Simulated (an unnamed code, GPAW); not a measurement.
# A 6-layer slab of Ir(111): converging a work function, part 2 of 3

Aim: the settings at which the work function of a 6-layer slab of Ir(111) stops moving.

GPAW 26.7.0 and the unnamed code; unnamed-code plane waves; slab in vacuum with a dipole correction, relaxation; PAW set soft_1 (the session's first sound run).

So far, upper work function (eV): step 2 (relaxing the atoms) 5.49.

## (3) Plane waves, PBE

With the geometry fixed, the planar mean of the potential gives the vacuum level on each side.

This step: GPAW, PAW setups; slab in vacuum (GPAW 26.7.0).

The input, run.py:

```python
import json
import numpy as np
from ase import Atoms
from gpaw import GPAW, PW

slab = Atoms(
    ['Ir', 'Ir', 'Ir', 'Ir', 'Ir', 'Ir'],
    positions=[
        [1.35765, 0.78384, 7.00000],
        [2.71529, 1.56767, 9.21703],
        [0.00000, 0.00000, 11.43405],
        [1.35765, 0.78384, 13.69139],
        [2.71529, 1.56767, 15.92370],
        [0.00000, 0.00000, 18.12232]],
    cell=[[2.71529, 0.0, 0.0], [1.35765, 2.35151, 0.0], [0.0, 0.0, 25.08513]],
    pbc=[True, True, False])

slab.calc = GPAW(mode=PW(400), xc='PBE', kpts={'size': (13, 13, 1), 'gamma': True},
                 occupations={'name': 'fermi-dirac', 'width': 0.1}, nbands='160%',
                 convergence={'density': 1e-05}, maxiter=200,
                 poissonsolver={'dipolelayer': 'xy'},
                 symmetry={'tolerance': 1e-3}, txt='slab.txt')
result = {}
energy = slab.get_potential_energy()
fermi = slab.calc.get_fermi_level()
v = slab.calc.get_electrostatic_potential().mean((0, 1)) - fermi
n = slab.calc.get_pseudo_density().mean((0, 1))
L = slab.cell[2, 2]
z = np.arange(len(v)) * L / len(v)
low, high = slab.positions[:, 2].min(), slab.positions[:, 2].max()
below, above = np.interp([low - 4.8, high + 4.8], z, v)
slopes = [np.interp(x, z, np.gradient(v, z)) for x in (low - 4.8, high + 4.8)]
eps = np.array([[slab.calc.get_eigenvalues(k, s) for k in range(len(slab.calc.get_ibz_k_points()))]
                for s in range(slab.calc.get_number_of_spins())]) - fermi
top, bottom = eps[eps < 0].max(), eps[eps > 0].min()
dipole = slab.get_dipole_moment()[2]
print(f'energy {energy:.4f} eV, Fermi level {fermi:.4f} eV, dipole {dipole:.5f} e A')
print(f'potential 4.8 A off the faces, from the Fermi level: lower {below:.4f} eV, upper {above:.4f} eV')
print(f'slope of the potential there: lower {slopes[0]:.5f}, upper {slopes[1]:.5f} eV/A')
print(f'nearest levels on the mesh: {top:.4f} and {bottom:.4f} eV')
print('magnetic moment', round(slab.get_magnetic_moment(), 3))
result.update(energy=energy, fermi=fermi, dipole=dipole, below=below, above=above, slopes=slopes, edges=[top, bottom],
              z=z.tolist(), v=v.tolist(), n=n.tolist(), positions=slab.positions.tolist(),
              forces=slab.get_forces(apply_constraint=False).tolist(), moments=slab.get_magnetic_moments().tolist())
json.dump(result, open('result.json', 'w'))
```

Started as:

```console
> OMP_NUM_THREADS=1 OPENBLAS_NUM_THREADS=1 python run.py
```

Output:

```text
energy -54.2705 eV, Fermi level 5.3023 eV, dipole 0.00025 e A
potential 4.8 A off the faces, from the Fermi level: lower 5.4834 eV, upper 5.4831 eV
slope of the potential there: lower -0.00047, upper 0.00091 eV/A
nearest levels on the mesh: -0.0381 and 0.0266 eV
magnetic moment 0.0
```

Numbers from this step:

| Property | Result |
| --- | --- |
| dipole along the normal | 2.52e-4 e·Å |
| levels nearest the Fermi level on the mesh | -0.03807, 0.02665 eV from the Fermi level |
| upper work function | 5.483 eV |
| lower work function | 5.483 eV |

Table of electrostatic potential energy of an electron (without an applied field's), less the Fermi level, planar mean by z:

```
z (Å)  electrostatic potential energy of an electron (without an applied field's), less the Fermi level, planar mean (eV)
  0.0                                                                                                                5.48
  0.5                                                                                                                5.48
  1.0                                                                                                                5.48
  1.5                                                                                                                5.48
  2.0                                                                                                                5.48
  2.5                                                                                                                5.48
  3.0                                                                                                                5.48
  3.5                                                                                                                5.48
  4.0                                                                                                                5.46
  4.5                                                                                                                5.40
  5.0                                                                                                                5.14
  5.5                                                                                                                4.11
  6.0                                                                                                             0.00462
  6.5                                                                                                               -14.5
  7.0                                                                                                               -30.8
  7.5                                                                                                               -15.0
  8.0                                                                                                               -2.19
  8.5                                                                                                               -7.54
  9.0                                                                                                               -27.3
  9.5                                                                                                               -24.9
 10.0                                                                                                               -5.87
 10.5                                                                                                               -3.16
 11.0                                                                                                               -18.3
 11.5                                                                                                               -31.0
 12.0                                                                                                               -12.7
 12.5                                                                                                               -1.82
 13.0                                                                                                               -8.23
 13.5                                                                                                               -28.1
 14.0                                                                                                               -23.8
 14.5                                                                                                               -5.18
 15.0                                                                                                               -3.22
 15.5                                                                                                               -18.8
 16.0                                                                                                               -30.9
 16.5                                                                                                               -12.4
 17.0                                                                                                               -2.09
 17.5                                                                                                               -10.2
 18.0                                                                                                               -29.5
 18.5                                                                                                               -20.0
 19.0                                                                                                               -2.20
 19.5                                                                                                                3.54
 20.0                                                                                                                4.99
 20.5                                                                                                                5.36
 21.0                                                                                                                5.45
 21.5                                                                                                                5.47
 22.0                                                                                                                5.48
 22.5                                                                                                                5.48
 23.0                                                                                                                5.48
 23.5                                                                                                                5.48
 24.0                                                                                                                5.48
 24.5                                                                                                                5.48
```

The pseudo valence density, planar mean oscillates, so the rows of the table below give means over windows of 2.3 Å about each position, cut where the curve ends. Its maxima inside the range that stand out by 2 % of the span (Å: e/Å³): 6.9: 2.18, 9.2: 2.29, 11.5: 2.25, 13.6: 2.18, 15.9: 2.28, 18.2: 2.24. Its minima: 8.2: 0.383, 10.2: 0.387, 12.5: 0.359, 14.8: 0.373, 16.9: 0.399.

Pseudo valence density, planar mean against z; means over each step:

```
z (Å)  pseudo valence density, planar mean (e/Å³)
 1.15                                           0
 3.45                                      7.8e-4
 5.75                                       0.417
 8.05                                        1.10
10.35                                        1.10
12.65                                        1.06
14.95                                        1.08
17.25                                        1.10
19.55                                       0.271
21.85                                      4.8e-4
24.15                                           0
```

Force by atom:

```
atom  x (eV/Å)  y (eV/Å)  z (eV/Å)   size
 Ir1     0.000     0.000     0.184  0.184
 Ir2     0.000     0.000    -0.278  0.278
 Ir3     0.000     0.000     0.103  0.103
 Ir4     0.000     0.000     0.013  0.013
 Ir5     0.000     0.000    -0.001  0.001
 Ir6     0.000     0.000    -0.022  0.022
```

The potential is flat to 9.1e-4 eV/Å where it is read, so the vacuum is wide enough. The geometry is the other program's minimum; here the largest force on a free atom is 0.022 eV/Å.

## (4) Cutoff 200

The cutoff limits how sharply the smooth valence waves can vary, which tells mostly near the atoms.

run.py, as its differences from that of step 3:

```diff
@@ -17,3 +17,3 @@
 
-slab.calc = GPAW(mode=PW(400), xc='PBE', kpts={'size': (13, 13, 1), 'gamma': True},
+slab.calc = GPAW(mode=PW(200), xc='PBE', kpts={'size': (13, 13, 1), 'gamma': True},
                  occupations={'name': 'fermi-dirac', 'width': 0.1}, nbands='160%',
```

Output:

```text
energy -50.5854 eV, Fermi level 5.3610 eV, dipole 0.00031 e A
potential 4.8 A off the faces, from the Fermi level: lower 5.5085 eV, upper 5.5072 eV
slope of the potential there: lower -0.00031, upper 0.00093 eV/A
nearest levels on the mesh: -0.0358 and 0.0305 eV
magnetic moment 0.0
```

The run finished. A setting was moved off its sound value on purpose, so it serves as a test and not as the result.

The fault put into the input: a cutoff under that of the base run: the energy of the cell lies 3.7 eV from the base value (ecut = 200).

The two runs compared:

```
                quantity  this run  sound run  difference
upper work function (eV)    5.5072     5.4831      0.0241
lower work function (eV)    5.5085     5.4834      0.0251
```

## (5) Cutoff 300

The cutoff limits how sharply the smooth valence waves can vary, which tells mostly near the atoms.

run.py, as its differences from that of step 4:

```diff
@@ -17,3 +17,3 @@
 
-slab.calc = GPAW(mode=PW(200), xc='PBE', kpts={'size': (13, 13, 1), 'gamma': True},
+slab.calc = GPAW(mode=PW(300), xc='PBE', kpts={'size': (13, 13, 1), 'gamma': True},
                  occupations={'name': 'fermi-dirac', 'width': 0.1}, nbands='160%',
```

Output:

```text
energy -53.2360 eV, Fermi level 5.3126 eV, dipole 0.00031 e A
potential 4.8 A off the faces, from the Fermi level: lower 5.4901 eV, upper 5.4880 eV
slope of the potential there: lower -0.00104, upper 0.00100 eV/A
nearest levels on the mesh: -0.0363 and 0.0170 eV
magnetic moment 0.0
```

The run finished. A setting was moved off its sound value on purpose, so it serves as a test and not as the result.

The fault put into the input: a cutoff under that of the base run: the energy of the cell lies 1.0 eV from the base value (ecut = 300).

The two runs compared:

```
                quantity  this run  sound run  difference
upper work function (eV)    5.4880     5.4831     0.00491
lower work function (eV)    5.4901     5.4834     0.00673
```

## (6) Cutoff 700: ecut = 700

The cutoff limits how sharply the smooth valence waves can vary, which tells mostly near the atoms.

run.py, as its differences from that of step 5:

```diff
@@ -17,3 +17,3 @@
 
-slab.calc = GPAW(mode=PW(300), xc='PBE', kpts={'size': (13, 13, 1), 'gamma': True},
+slab.calc = GPAW(mode=PW(700), xc='PBE', kpts={'size': (13, 13, 1), 'gamma': True},
                  occupations={'name': 'fermi-dirac', 'width': 0.1}, nbands='160%',
```

Output:

```text
energy -54.5371 eV, Fermi level 5.3015 eV, dipole 0.00030 e A
potential 4.8 A off the faces, from the Fermi level: lower 5.4845 eV, upper 5.4824 eV
slope of the potential there: lower -0.00053, upper 0.00053 eV/A
nearest levels on the mesh: -0.0380 and 0.0235 eV
magnetic moment 0.0
```

This step gave:

- dipole along the normal: 3.04e-4 e·Å
- levels nearest the Fermi level on the mesh: -0.03796, 0.02346 eV from the Fermi level
- upper work function: 5.482 eV
- lower work function: 5.484 eV

The electrostatic potential energy of an electron (without an applied field's), less the Fermi level, planar mean oscillates, so the rows of the table below give means over windows of 2.23 Å about each position, cut where the curve ends. Its maxima inside the range that stand out by 2 % of the span (Å: eV): 8.1: -1.77, 10.3: -2.03, 12.5: -1.62, 14.8: -1.86, 17.0: -1.98. Its minima: 7.0: -30.8, 9.3: -31.4, 11.4: -31.4, 13.7: -31.3, 15.9: -31.4, 18.2: -30.5.

Electrostatic potential energy of an electron (without an applied field's), less the Fermi level, planar mean against z; means over each step:

```
z (Å)  electrostatic potential energy of an electron (without an applied field's), less the Fermi level, planar mean (eV)
 1.11                                                                                                                5.48
 3.34                                                                                                                5.47
 5.57                                                                                                             -0.0303
 7.80                                                                                                               -14.6
10.03                                                                                                               -15.0
12.26                                                                                                               -14.5
14.49                                                                                                               -14.8
16.72                                                                                                               -15.0
18.95                                                                                                               -8.91
21.18                                                                                                                5.42
23.41                                                                                                                5.48
```

The pseudo valence density, planar mean oscillates, so the rows of the table below give means over windows of 2.19 Å about each position, cut where the curve ends. Its maxima inside the range that stand out by 2 % of the span (Å: e/Å³): 7.1: 2.24, 9.3: 2.28, 11.4: 2.29, 13.6: 2.26, 16.0: 2.24, 18.2: 2.24. Its minima: 8.2: 0.382, 10.3: 0.380, 12.5: 0.359, 14.7: 0.377, 16.9: 0.398.

Table of pseudo valence density, planar mean by z; means over each step:

z (Å), pseudo valence density, planar mean (e/Å³) and a bar:
```
     1.09       0.00 
     3.29       0.00 
     5.48       0.19 #####
     7.67       1.06 ##############################
     9.86       1.06 ##############################
    12.05       1.05 #############################
    14.24       1.06 ##############################
    16.43       1.07 ##############################
    18.62       0.95 ###########################
    20.81       0.01 
    23.00       0.00
```

Force by atom:

```
atom  x (eV/Å)  y (eV/Å)  z (eV/Å)   size
 Ir1     0.000     0.000     0.188  0.188
 Ir2     0.000     0.000    -0.277  0.277
 Ir3     0.000     0.000     0.102  0.102
 Ir4     0.000     0.000     0.014  0.014
 Ir5     0.000     0.000     0.000  0.000
 Ir6     0.000     0.000    -0.026  0.026
```

The upper face's work function is 5.482 eV, against 5.483 eV in the first plane-wave PBE run at this geometry.

## (7) K mesh 4×4

The mesh in the plane samples the bands: a metal's Fermi level needs it dense, and band edges must lie on it.

run.py, as its differences from that of step 6:

```diff
@@ -17,3 +17,3 @@
 
-slab.calc = GPAW(mode=PW(700), xc='PBE', kpts={'size': (13, 13, 1), 'gamma': True},
+slab.calc = GPAW(mode=PW(400), xc='PBE', kpts={'size': (4, 4, 1), 'gamma': True},
                  occupations={'name': 'fermi-dirac', 'width': 0.1}, nbands='160%',
```

Output:

```text
energy -55.7844 eV, Fermi level 5.2272 eV, dipole 0.00036 e A
potential 4.8 A off the faces, from the Fermi level: lower 5.5363 eV, upper 5.5335 eV
slope of the potential there: lower -0.00069, upper 0.00076 eV/A
nearest levels on the mesh: -0.0229 and 0.0202 eV
magnetic moment 0.0
```

The run finished with changed settings (kpts = [4, 4]); it serves as a test.

The two runs compared:

```
                quantity  this run  sound run  difference
upper work function (eV)    5.5335     5.4831      0.0503
lower work function (eV)    5.5363     5.4834      0.0529
```

The two runs differ clearly in the lower work function: 5.54 eV against 5.48 eV.

## (8) K mesh 8×8

The mesh in the plane samples the bands: a metal's Fermi level needs it dense, and band edges must lie on it.

run.py, as its differences from that of step 7:

```diff
@@ -17,3 +17,3 @@
 
-slab.calc = GPAW(mode=PW(400), xc='PBE', kpts={'size': (4, 4, 1), 'gamma': True},
+slab.calc = GPAW(mode=PW(400), xc='PBE', kpts={'size': (8, 8, 1), 'gamma': True},
                  occupations={'name': 'fermi-dirac', 'width': 0.1}, nbands='160%',
```

Output:

```text
energy -54.1461 eV, Fermi level 5.3210 eV, dipole 0.00035 e A
potential 4.8 A off the faces, from the Fermi level: lower 5.4840 eV, upper 5.4815 eV
slope of the potential there: lower -0.00057, upper 0.00062 eV/A
nearest levels on the mesh: -0.0131 and 0.0024 eV
magnetic moment 0.0
```

The run finished with changed settings (kpts = [8, 8]); it serves as a test.

Side by side:

```
                quantity  this run  sound run  difference
upper work function (eV)    5.4815     5.4831    -0.00168
lower work function (eV)    5.4840     5.4834      6.7e-4
```

[end of part 2 of 3]

[Logs are printed without paths, hosts, clocks, repeated set-up lines and the standing remarks that a program may print on its own settings, such as how far it seeks lower states.]

[Hosts, paths, dates, database ids (printed as entryN), source tags and the programs' standing remarks are cut or masked in the printed files.]
